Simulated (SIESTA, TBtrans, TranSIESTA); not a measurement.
# 3 layers of Al in Nb(110), on the host's in-plane sites (partly relaxed at zero bias, lead layers held): electron transport, part 2 of 4

Aim: how much does the transmission of 3 layers of Al in Nb(110), on the host's in-plane sites (partly relaxed at zero bias, lead layers held) hang on the level of theory, and what does each level cost? The current runs along the third cell vector; the first and last atoms are layers of the leads.

SIESTA 5.4.2, TranSIESTA 5.4.2 and TBtrans 5.4.2; PBE, numerical atomic orbitals (DZP), PseudoDojo norm-conserving files converted to PSML; periodic bulk run (the session's first sound run).

So far. Step 2 (Relaxation with the leads held): One of the self-consistent cycles on the way hit its cap; the geometry one move past that of the least force is carried on. Step 3 (Bulk run of the lead): SIESTA lists orbital radii in bohr. The longest on the lead's atoms, 7.97 bohr, is 4.22 Å, so two such orbitals overlap up to 8.43 Å; the nearest atoms of layers two apart are 11.85 Å apart. The projectors of the pseudopotentials let the Hamiltonian reach a little farther than the overlap.

### Step 4. Self-consistent junction, 0 V, case PBE, DZP

This step: PBE, numerical atomic orbitals (DZP), PseudoDojo norm-conserving files converted to PSML; open system by non-equilibrium Green functions (TranSIESTA 5.4.2).

System of this step: 3 layers of Al in Nb(110), on the host's in-plane sites as built, then partly relaxed. The cell holds 16 atoms: 13 Nb and 3 Al. Its edges and angles: a = 3.320 Å, b = 2.875 Å, c = 36.864 Å, α = 90.0°, β = 90.0°, γ = 54.7°. Regions: left electrode layer, 4 atoms (4 Nb); scattering region, 8 atoms (5 Nb and 3 Al); right electrode layer, 4 atoms (4 Nb). The structure's axis is c.

Now the junction itself. A periodic cycle gives a start, then the density is found from Green functions with open boundaries, summed on a complex contour that starts below the deepest valence shell.

Input file DEV.fdf:

```
SystemLabel DEV
NumberOfAtoms 16
NumberOfSpecies 2
%block ChemicalSpeciesLabel
  1 41 Nb
  2 13 Al
%endblock ChemicalSpeciesLabel
LatticeConstant 1.0 Ang
%block LatticeVectors
  3.320000 0.000000 0.000000
  1.660000 2.347595 0.000000
  0.000000 0.000000 36.863912
%endblock LatticeVectors
AtomicCoordinatesFormat Ang
%block AtomicCoordinatesAndAtomicSpecies
  0.000000 0.000000 1.173797 1
  1.660000 0.000000 3.521392 1
  0.000000 0.000000 5.868986 1
  1.660000 0.000000 8.216581 1
  0.000000 0.000000 10.560609 1
  1.660000 0.000000 12.859435 1
  0.000000 0.000000 15.107590 2
  1.660000 0.000000 17.257872 2
  0.000000 0.000000 19.408862 2
  1.660000 0.000000 21.656208 1
  0.000000 0.000000 23.953881 1
  1.660000 0.000000 26.297213 1
  0.000000 0.000000 28.647331 1
  1.660000 0.000000 30.994926 1
  0.000000 0.000000 33.342520 1
  1.660000 0.000000 35.690115 1
%endblock AtomicCoordinatesAndAtomicSpecies
XC.Functional GGA
XC.Authors PBE
PAO.BasisSize DZP
PAO.EnergyShift 0.01 Ry
PAO.SplitNorm 0.15
Mesh.Cutoff 300 Ry
ElectronicTemperature 300 K
Spin non-polarized
MaxSCFIterations 200
SCF.MustConverge true
SCF.DM.Tolerance 0.002
SCF.H.Tolerance 0.03 eV
TS.SCF.DM.Tolerance 0.0001
TS.SCF.H.Tolerance 2.205e-04 Ry
SCF.Mixer.Method Pulay
SCF.Mixer.Weight 0.05
SCF.Mixer.History 10
WriteMullikenPop 1
%block kgrid.MonkhorstPack
  8 0 0 0.0
  0 10 0 0.0
  0 0 2 0.0
%endblock kgrid.MonkhorstPack
%block TS.Elecs
  Left
  Right
%endblock TS.Elecs
%block TS.Elec.Left
  HS ELEC.TSHS
  DM-init bulk
  chemical-potential Left
  semi-inf-direction -A3
  electrode-position 1
  bulk true
  Eta 0.0001 eV
  Out-of-core true
  tbt.Out-of-core false
%endblock TS.Elec.Left
%block TS.Elec.Right
  HS ELEC.TSHS
  DM-init bulk
  chemical-potential Right
  semi-inf-direction +A3
  electrode-position end -1
  bulk true
  Eta 0.0001 eV
  Out-of-core true
  tbt.Out-of-core false
%endblock TS.Elec.Right
%block TS.ChemPots
  Left
  Right
%endblock TS.ChemPots
%block TS.ChemPot.Left
  mu V/2
  contour.eq
    begin
      C-Left
      T-Left
    end
%endblock TS.ChemPot.Left
%block TS.Contour.C-Left
  part circle
  from -80.0 eV + V/2 to -10 kT + V/2
  points 40
  method g-legendre
%endblock TS.Contour.C-Left
%block TS.Contour.T-Left
  part tail
  from prev to inf
  points 10
  method g-fermi
%endblock TS.Contour.T-Left
%block TS.ChemPot.Right
  mu -V/2
  contour.eq
    begin
      C-Right
      T-Right
    end
%endblock TS.ChemPot.Right
%block TS.Contour.C-Right
  part circle
  from -80.0 eV - V/2 to -10 kT - V/2
  points 40
  method g-legendre
%endblock TS.Contour.C-Right
%block TS.Contour.T-Right
  part tail
  from prev to inf
  points 10
  method g-fermi
%endblock TS.Contour.T-Right
TS.Elecs.Neglect.Principal true
TS.Contours.Eq.Pole 2.5 eV
%block TS.Contours.nEq
  neq
%endblock TS.Contours.nEq
%block TS.Contour.nEq.neq
  part line
  from -|V|/2 - 5 kT to |V|/2 + 5 kT
  delta 0.02 eV
  method mid-rule
%endblock TS.Contour.nEq.neq
Diag.ParallelOverK true
SaveElectrostaticPotential true
DM.UseSaveDM true
SolutionMethod transiesta
TS.Voltage 0 eV
TS.SCF.dQ.Converge false
TS.Contours.nEq.Eta 0.005 eV
```

On the command line:

```
> OMP_NUM_THREADS=1 mpirun -n 4 siesta DEV.fdf > dzp.scf0.out
```

Output:

```text
[set-up: chosen lines alone; mixer, timer, moment and ruler lines and repeats of a warning are left out throughout]
                           *  WELCOME TO SIESTA  *
reinit: Reading from file DEV.fdf
reinit: System Label: DEV
Semicore shell(s) with  8 electrons included in the valence for Nb
# WARNING: This information might be incomplete!
siesta: System type = bulk
initatomlists: Number of atoms, orbitals, and projectors:     16   286   288
redata: Spin configuration                          = none
redata: Mesh Cutoff                                 =   300.0000 Ry
redata: Max. number of SCF Iter                     =      200
Total number of electrons:   178.000000
siesta: k-grid: Number of k-points = 93
Electrode: Left has very few k-points in the semi-infinite direction, at least 20 is recommended.
ts: Voltage                                         =    0.0000 Volts
ts: Electronic temperature                          =  300.000000 K
ts: Solution method                                 =    BTD
ts:           >> Electrodes <<
ts: >> Left
ts:   Semi-infinite direction for electrode         = negative wrt. E3
ts:   Chemical shift                                =    0.000000 eV
ts:   Electronic temperature                        =  300.000000 K
ts:   Bulk H, S in electrode region                 =    T
ts: >> Right
ts:   Semi-infinite direction for electrode         = positive wrt. E3
ts:   Chemical shift                                =    0.000000 eV
ts:   Electronic temperature                        =  300.000000 K
ts:   Bulk H, S in electrode region                 =    T
ts:            >> Residual contour <<
ts:    Number of poles                              =   16
ts:          >> Equilibrium contour <<
 Left principal cell is perfect!
 Right principal cell is perfect!
Attempting to read DM, EDM from TSDE file... Failed...
Attempting to read DM from file... Failed...
transiesta: Initialization run using siesta
InitMesh: MESH = 30 x 30 x 400 = 360000
InitMesh: Mesh cutoff (required, used) =   300.000   325.401 Ry
[...]
iscf     Eharris(eV)        E_KS(eV)     FreeEng(eV)     dDmax    Ef(eV) dHmax(eV)
   scf:    1   -21779.525133   -22085.063172   -22085.107107  1.416884 -3.215765186.583621
   scf:    2     7744.838321   -12788.768265   -12788.800234  1.385652  0.241704**********
   scf:    3   -23191.243673   -22083.282458   -22083.311859  1.458432 -3.471995128.373496
   scf:    4   -22112.561619   -22192.121397   -22192.163885  0.259147 -3.232421 30.330084
   scf:    5   -22151.650703   -22190.099340   -22190.143232  0.103946 -3.310890 73.308117
   scf:    6   -22188.230534   -22191.277975   -22191.322177  0.022671 -3.334856 67.684965
   scf:    7   -22190.923319   -22203.451881   -22203.499274  0.084233 -3.574287 22.280268
   scf:    8   -22197.869508   -22205.639962   -22205.684095  0.097518 -3.889204 35.698256
   scf:    9   -22211.021549   -22208.791605   -22208.834701  0.053371 -4.179514 25.242310
   scf:   10   -22151.419120   -22195.050252   -22195.104846  0.153828 -5.064453 73.702171
   scf:   11   -21875.474774   -22126.515950   -22126.560297  0.093939 -4.882685162.283824
   scf:   12   -22179.696987   -22210.905222   -22210.958928  0.088655 -5.173454 25.429205
   scf:   13   -22212.640096   -22213.054033   -22213.106161  0.016278 -5.192537  2.636230
   scf:   14   -22212.974421   -22213.059324   -22213.111884  0.005182 -5.222687  2.929283
   scf:   15   -22213.074164   -22213.084226   -22213.136742  0.003044 -5.240663  0.697157
   scf:   16   -22213.038147   -22213.069293   -22213.121341  0.003774 -5.223926  2.620763
   scf:   17   -22213.075109   -22213.072289   -22213.124413  0.000758 -5.230236  2.407939
   scf:   18   -22213.088275   -22213.081019   -22213.133132  0.000780 -5.228011  1.774788
   scf:   19   -22213.072205   -22213.088022   -22213.140387  0.001985 -5.251162  0.962273
   scf:   20   -22213.066400   -22213.085733   -22213.137868  0.001905 -5.249152  1.371876
   scf:   21   -22213.092903   -22213.091054   -22213.143305  0.000887 -5.254668  0.325814
   scf:   22   -22213.091290   -22213.091253   -22213.143548  0.000504 -5.260327  0.102129
   scf:   23   -22213.091451   -22213.091356   -22213.143642  0.000348 -5.261652  0.068480
   scf:   24   -22213.091574   -22213.091478   -22213.143743  0.000749 -5.265097  0.010419
SCF Convergence by DM+H criterion
max |DM_out - DM_in|         :     0.0007491820
max |H_out - H_in|      (eV) :     0.0104194811
SCF cycle converged after 24 iterations
[...]
*  WELCOME TO TRANSIESTA  *
[...]
transiesta: Initializing bulk DM in electrodes.
[...]
transiesta: Charge distribution, target =    178.00000
Total charge                  [Q]  :    178.00422
Device                        [D]  :     73.01517
Left                          [E1] :    51.01906
Left                 / device [C1] :     0.98966
Right                         [E2] :    51.01906
Right                / device [C2] :     0.98033
Other                         [O]  :      0.98094
Excess charge                [dQ]  :  4.21980E-03
[... further lines left out ...]
ts-q:    73.021    51.019     0.996    51.019     0.960 -0.491E-02
ts-scf:   20   -27808.549158   -27809.283118   -27809.283118  0.004113 -5.265097  0.284994
ts-q:    73.022    51.019     0.996    51.019     0.960 -0.330E-02
ts-scf:   21   -27809.239503   -27809.260537   -27809.260537  0.001636 -5.265097  0.171421
ts-q:    73.022    51.019     0.996    51.019     0.961 -0.235E-02
ts-scf:   22   -27809.293537   -27809.276568   -27809.276568  0.000292 -5.265097  0.110914
ts-q:    73.022    51.019     0.996    51.019     0.962 -0.801E-03
ts-scf:   23   -27809.337514   -27809.306275   -27809.306275  0.000154 -5.265097  0.056265
ts-q:    73.022    51.019     0.996    51.019     0.962  0.126E-03
ts-scf:   24   -27809.322535   -27809.313965   -27809.313965  0.000177 -5.265097  0.018798
ts-q:    73.023    51.019     0.996    51.019     0.962  0.300E-03
ts-scf:   25   -27809.326591   -27809.320192   -27809.320192  0.000322 -5.265097  0.017309
ts-q:    73.022    51.019     0.996    51.019     0.962 -0.182E-03
ts-scf:   26   -27809.303191   -27809.311934   -27809.311934  0.000072 -5.265097  0.010441
ts-q:    73.022    51.019     0.996    51.019     0.962 -0.162E-03
ts-scf:   27   -27809.313177   -27809.312546   -27809.312546  0.000038 -5.265097  0.018544
ts-q:    73.022    51.019     0.996    51.019     0.962 -0.648E-04
ts-scf:   28   -27809.321756   -27809.317103   -27809.317103  0.000154 -5.265097  0.015801
ts-q:    73.022    51.019     0.996    51.019     0.962 -0.981E-04
ts-scf:   29   -27809.317291   -27809.317214   -27809.317214  0.000030 -5.265097  0.013724
ts-q:    73.022    51.019     0.996    51.019     0.962 -0.195E-03
ts-scf:   30   -27809.310887   -27809.314099   -27809.314099  0.000073 -5.265097  0.005487
ts-q:    73.022    51.019     0.996    51.019     0.962 -0.161E-03
ts-scf:   31   -27809.315099   -27809.314582   -27809.314582  0.000054 -5.265097  0.001876
SCF Convergence by DM+H criterion
max |DM_out - DM_in|         :     0.0000538724
max |H_out - H_in|      (eV) :     0.0018763071
     Q(TS) - Q(dev)          :    -0.0001608778
SCF cycle converged after 31 iterations
[...]
siesta: E_KS(eV) =           -22213.1996
[...]
Max    0.844330    constrained
[...]
Max    0.844330    constrained
[...]
transiesta: Charge distribution, target =    178.00000
Total charge                  [Q]  :    177.99984
Device                        [D]  :     73.02240
Left                          [E1] :    51.01906
Left                 / device [C1] :     0.99627
Right                         [E2] :    51.01906
Right                / device [C2] :     0.96211
Other                         [O]  :      0.98094
Excess charge                [dQ]  : -1.60878E-04
[...]
siesta: Final energy (eV):
siesta:  Band Struct. =   -4877.675128
siesta:       Kinetic =    6462.023795
siesta:       Hartree =   19825.085125
siesta:         Edftu =       0.000000
siesta:       Eso     =       0.000000
siesta:    Ext. field =       0.000000
siesta:         Exch. =   -4363.918264
siesta:         Corr. =    -336.224730
siesta:     Bulk bias =       0.000000
siesta:   Exch.-corr. =   -4700.142993
siesta:  Ion-electron =  -47416.665514
siesta:       Ion-ion =    3616.499946
siesta:       Ekinion =       0.000000
siesta: D3 dispersion =       0.000000
siesta:         Total =  -22213.199642
ts:         E-dN  =       0.000000
ts:     Band Stru =   -1950.671620
ts:       Kinetic =    2538.541835
ts:      Ion-elec =  -49089.298494
ts:         Total =  -27809.314582
siesta:         Fermi =      -5.265097
siesta: Atomic forces (eV/Ang):
siesta:      1   -0.000000   -0.000000    0.002633
siesta:      2    0.000000    0.000000   -0.002986
siesta:      3    0.000003   -0.000004   -0.048422
siesta:      4   -0.000006    0.000006    0.453061
siesta:      5    0.000005   -0.000001   -0.844330
siesta:      6   -0.000000   -0.000000    0.228402
siesta:      7   -0.000002    0.000001   -0.523359
siesta:      8    0.000000   -0.000003    0.000354
siesta:      9   -0.000002    0.000001    0.516836
siesta:     10   -0.000000   -0.000000   -0.233533
siesta:     11    0.000003    0.000000    0.129857
siesta:     12    0.000001   -0.000003   -0.483649
siesta:     13   -0.000007    0.000005    0.823369
siesta:     14    0.000005   -0.000002   -0.024235
siesta:     15    0.000000    0.000000    0.003176
siesta:     16    0.000000    0.000000   -0.000113
siesta: ----------------------------------------
siesta:    Tot   -0.000000   -0.000000   -0.002938
[...]
WARNING: BASIS_ENTHALPY and BASIS_HARRIS_ENTHALPY files are deprecated. They will be removed in future releases.
[...]
Mulliken Atomic Populations:
Atom #   charge [q] valence [e]  Species
     1     0.000000   13.000000  Nb
     2     0.000005   12.999995  Nb
     3     0.000670   12.999330  Nb
     4    -0.008341   13.008341  Nb
     5    -0.008208   13.008208  Nb
     6     0.003970   12.996030  Nb
     7    -0.028985    3.028985  Al
     8     0.081770    2.918230  Al
     9    -0.029212    3.029212  Al
    10     0.004547   12.995453  Nb
    11    -0.015246   13.015246  Nb
    12    -0.010225   13.010225  Nb
    13     0.010033   12.989967  Nb
    14    -0.000614   13.000614  Nb
    15    -0.000003   13.000003  Nb
    16    -0.000000   13.000000  Nb
--------------------
 Total     0.000161
[...]
Job completed
Job completed
```

Run time: 5.2 min. Hardware: 4 MPI ranks of Arm Neoverse V1, shared host; peak memory 1.2 GiB.

This step gave:

* orbitals: 286
* excess charge of the open region: -1.61e-4 e

The open region is not held to a fixed charge; it ends 1.6e-4 electron under neutrality, which is small. The largest force on an atom between the electrode layers and over 3 Å from them is 0.52 eV/Å.

### Step 5. T(E) at 0 V, case PBE, DZP

This step: PBE, numerical atomic orbitals (DZP), PseudoDojo norm-conserving files converted to PSML; open system by non-equilibrium Green functions (TBtrans 5.4.2).

With the Hamiltonian fixed, the transmission follows on an energy grid along the real axis; no further self-consistency is needed.

Input file TBT.fdf:

```
TS.Voltage 0 eV
%block TBT.k
  16 0 0 0.0
  0 18 0 0.0
  0 0 1 0.0
%endblock TBT.k
%block TBT.Contour.line
  from -1.02 eV to 1.02 eV
  delta 0.04 eV
  method mid-rule
%endblock TBT.Contour.line
TBT.T.Bulk true
TBT.DOS.Gf true
TBT.T.Eig 0
TBT.Elecs.Eta 0.0001 eV
%include DEV.fdf
```

On the command line:

```
> OMP_NUM_THREADS=1 mpirun -n 4 tbtrans TBT.fdf > dzp.tbt0.out
```

Output:

```text
[set-up: chosen lines alone; mixer, timer, moment and ruler lines and repeats of a warning are left out throughout]
                           *  WELCOME TO TBtrans  *
reinit: Reading from file TBT.fdf
reinit: System Label: DEV
tbt: Number of transport k-points = 146
tbt: Electronic temperature (reference)             =  300.0000 K
tbt: No applied bias
tbt:           >> Electrodes <<
tbt: >> Left
tbt:   Chemical shift                               =    0.000000 eV
tbt:   Electronic temperature                       =  300.000000 K
tbt:   Electrode self-energy imaginary Eta          =  0.1000E-03 eV
tbt: >> Right
tbt:   Chemical shift                               =    0.000000 eV
tbt:   Electronic temperature                       =  300.000000 K
tbt:   Electrode self-energy imaginary Eta          =  0.1000E-03 eV
ts:              >> TBtrans contour <<
 Left principal cell is perfect!
 Right principal cell is perfect!
Region (8): [A]-device
  [ 5 -- 12 ]
  [ 1 -- 4 ]
  [ 5 -- 8 ]
  [ 13 -- 16 ]
  [ 9 -- 12 ]
Region (3): [TRI] device region
tbt: [memory] sum of electrode and sparse: 9.605 MB
tbt: Estimated file size of DEV.TBT.nc: 8.219 MB
[...]
Currents (ensure entire Fermi function window):
Left -> Right, V [V] / I [A]:  0.00000     V /  0.00000     A
Left -> Right, V [V] / P [W]:  0.00000     V /  0.00000     W
```

Run time: 92 s. Hardware: 4 MPI ranks; peak memory 0.22 GiB.

This step gave:

* transmission at the Fermi level: 0.6838
* open channels of the lead: 1.890
* conductance: 0.6838 G₀
* conductance per area: 6.80e14 S/m²
* thermopower: 6.236 μV/K

One spin. The transmission by energy, zero at the Fermi level:

```csv
energy (eV),transmission
-1.000,0.362
-0.960,0.364
-0.880,0.391
-0.840,0.363
-0.800,0.363
-0.720,0.381
-0.680,0.406
-0.640,0.389
-0.560,0.444
-0.520,0.480
-0.440,0.527
-0.400,0.533
-0.360,0.586
-0.280,0.667
-0.240,0.689
-0.200,0.737
-0.120,0.755
-0.080,0.735
-0.040,0.708
0.000,0.684
0.040,0.658
0.080,0.640
0.120,0.615
0.200,0.551
0.240,0.527
0.280,0.526
0.360,0.496
0.400,0.449
0.440,0.403
0.520,0.368
0.560,0.359
0.640,0.332
0.680,0.326
0.720,0.323
0.800,0.332
0.840,0.336
0.880,0.330
0.960,0.321
1.000,0.320
```

At the mean Fermi level; k in fractions of b1, b2. Transmission by k, the first 40 of 146 rows:

```csv
k1,k2,weight,t
-0.4375,-1.92e-17,0.006944,1.431
-0.375,-7.42e-17,0.006944,1.352
-0.3125,-1.93e-17,0.006944,0.2173
-0.25,-1.94e-17,0.006944,3.71e-9
-0.1875,-3.71e-17,0.006944,0.9944
-0.125,-9.69e-18,0.006944,0.2039
-0.0625,-4.85e-18,0.006944,0.03773
0,0,0.003472,0.01067
0.5,3.88e-17,0.003472,1.653
-0.4375,0.05556,0.006944,1.473
-0.375,0.05556,0.006944,1.3
-0.3125,0.05556,0.006944,1.058
-0.25,0.05556,0.006944,0.01816
-0.1875,0.05556,0.006944,1.01e-8
-0.125,0.05556,0.006944,0.3357
-0.0625,0.05556,0.006944,0.03403
0,0.05556,0.006944,0.01259
0.0625,0.05556,0.006944,0.0377
0.125,0.05556,0.006944,0.1775
0.1875,0.05556,0.006944,0.5152
0.25,0.05556,0.006944,0.8222
0.3125,0.05556,0.006944,2.18e-10
0.375,0.05556,0.006944,1.06
0.4375,0.05556,0.006944,1.362
0.5,0.05556,0.006944,1.565
-0.4375,0.1111,0.006944,1.472
-0.375,0.1111,0.006944,1.174
-0.3125,0.1111,0.006944,1.089
-0.25,0.1111,0.006944,3.22e-4
-0.1875,0.1111,0.006944,2.50e-9
-0.125,0.1111,0.006944,0.01976
-0.0625,0.1111,0.006944,0.03129
0,0.1111,0.006944,0.01505
0.0625,0.1111,0.006944,0.03553
0.125,0.1111,0.006944,0.1949
0.1875,0.1111,0.006944,0.4764
0.25,0.1111,0.006944,0.8048
0.3125,0.1111,0.006944,0.5779
0.375,0.1111,0.006944,3.07e-4
0.4375,0.1111,0.006944,1.208
```

Mulliken DOS an atom, one spin over height of the atomic layer and energy from the Fermi level.

Ten even steps from '0' (0.09 states/eV) to '9' (1.15 states/eV), each cell a mean:
```
01010101
01000101
01000101
01000001
11000111
79423974
33101332
44111333
33111333
44111344
44111445
87111677
65000568
76000579
65000567
54000455
54000455
54000454
33000334
33000333
44000444
44000444
```
Columns: height of the atomic layer (Å) from 10.6 to 26.3; rows upwards: energy from the Fermi level (eV) from -1 to 1.

One spin. Open channels of the lead against energy, zero at the Fermi level:

```csv
energy (eV),open channels of the lead
-1.000,1.35
-0.920,1.34
-0.880,1.30
-0.800,1.31
-0.720,1.27
-0.640,1.29
-0.600,1.31
-0.520,1.34
-0.440,1.53
-0.360,1.71
-0.320,1.90
-0.240,2.18
-0.160,2.20
-0.120,2.20
-0.040,2.01
0.000,1.89
0.040,1.79
0.120,1.61
0.160,1.52
0.240,1.47
0.320,1.30
0.360,1.24
0.440,1.10
0.520,1.08
0.600,1.01
0.640,0.909
0.720,0.909
0.800,0.868
0.880,0.868
0.920,0.854
1.000,0.888
```

One spin; device region. Density of states, device against energy, zero at the Fermi level; read off at these points:

energy (eV), density of states, device (states/eV) and a bar:
```
   -1.000        3.0 #####
   -0.960        3.1 #####
   -0.880        3.8 #######
   -0.840        2.8 ####
   -0.800        2.7 ####
   -0.720        2.9 ####
   -0.680        2.8 ####
   -0.640        3.0 #####
   -0.560        5.4 ###########
   -0.520        3.4 ######
   -0.440        3.5 ######
   -0.400        4.0 #######
   -0.360        3.7 #######
   -0.280        4.6 #########
   -0.240        5.1 ##########
   -0.200        4.6 #########
   -0.120        4.4 ########
   -0.080        4.1 #######
   -0.040        6.6 ##############
    0.000        3.8 #######
    0.040        3.3 #####
    0.080        3.5 ######
    0.120        3.3 #####
    0.200        3.2 #####
    0.240        2.8 ####
    0.280        3.4 ######
    0.360        3.1 #####
    0.400        2.6 ####
    0.440        2.2 ##
    0.480       12.7 ##############################
    0.520        1.6 #
    0.560        1.7 #
    0.640        1.3 
    0.680        1.3 
    0.720        1.3 
    0.800        1.4 
    0.840        1.3 
    0.880        1.2 
    0.960        1.3 
    1.000        1.7 #
```

The conductance is 0.684 G0. By hand: With G0 = 2e²/h = 77.48 µS, G = 0.684 × 77.48 µS = 53.0 µS, a resistance of 18.9 kΩ a cell. Mott's formula S = −(π²k²T/3e) d ln T/dE has the factor 7.33 µV/K × eV at 300 K; T(−0.05 eV) = 0.7148 and T(+0.05 eV) = 0.6537 give a slope of -0.894 per eV and S ≈ 6.55 µV/K, against 6.24 from the full integral. Per area that is a resistance of 0.00147 Ω µm², or 0.941 fΩ m² once the contact resistance of the lead's 1.896 channels (thermal mean) is taken off.

[end of part 2 of 4]

[Logs are printed without paths, hosts, clocks, repeated set-up lines and the standing remarks that a program may print on its own settings, such as how far it seeks lower states.]

[Hosts, paths, dates, database ids (printed as entryN), source tags and the programs' standing remarks are cut or masked in the printed files.]

[The hand estimate by Mott's formula is printed only where it lies within 25 % of the full integral.]
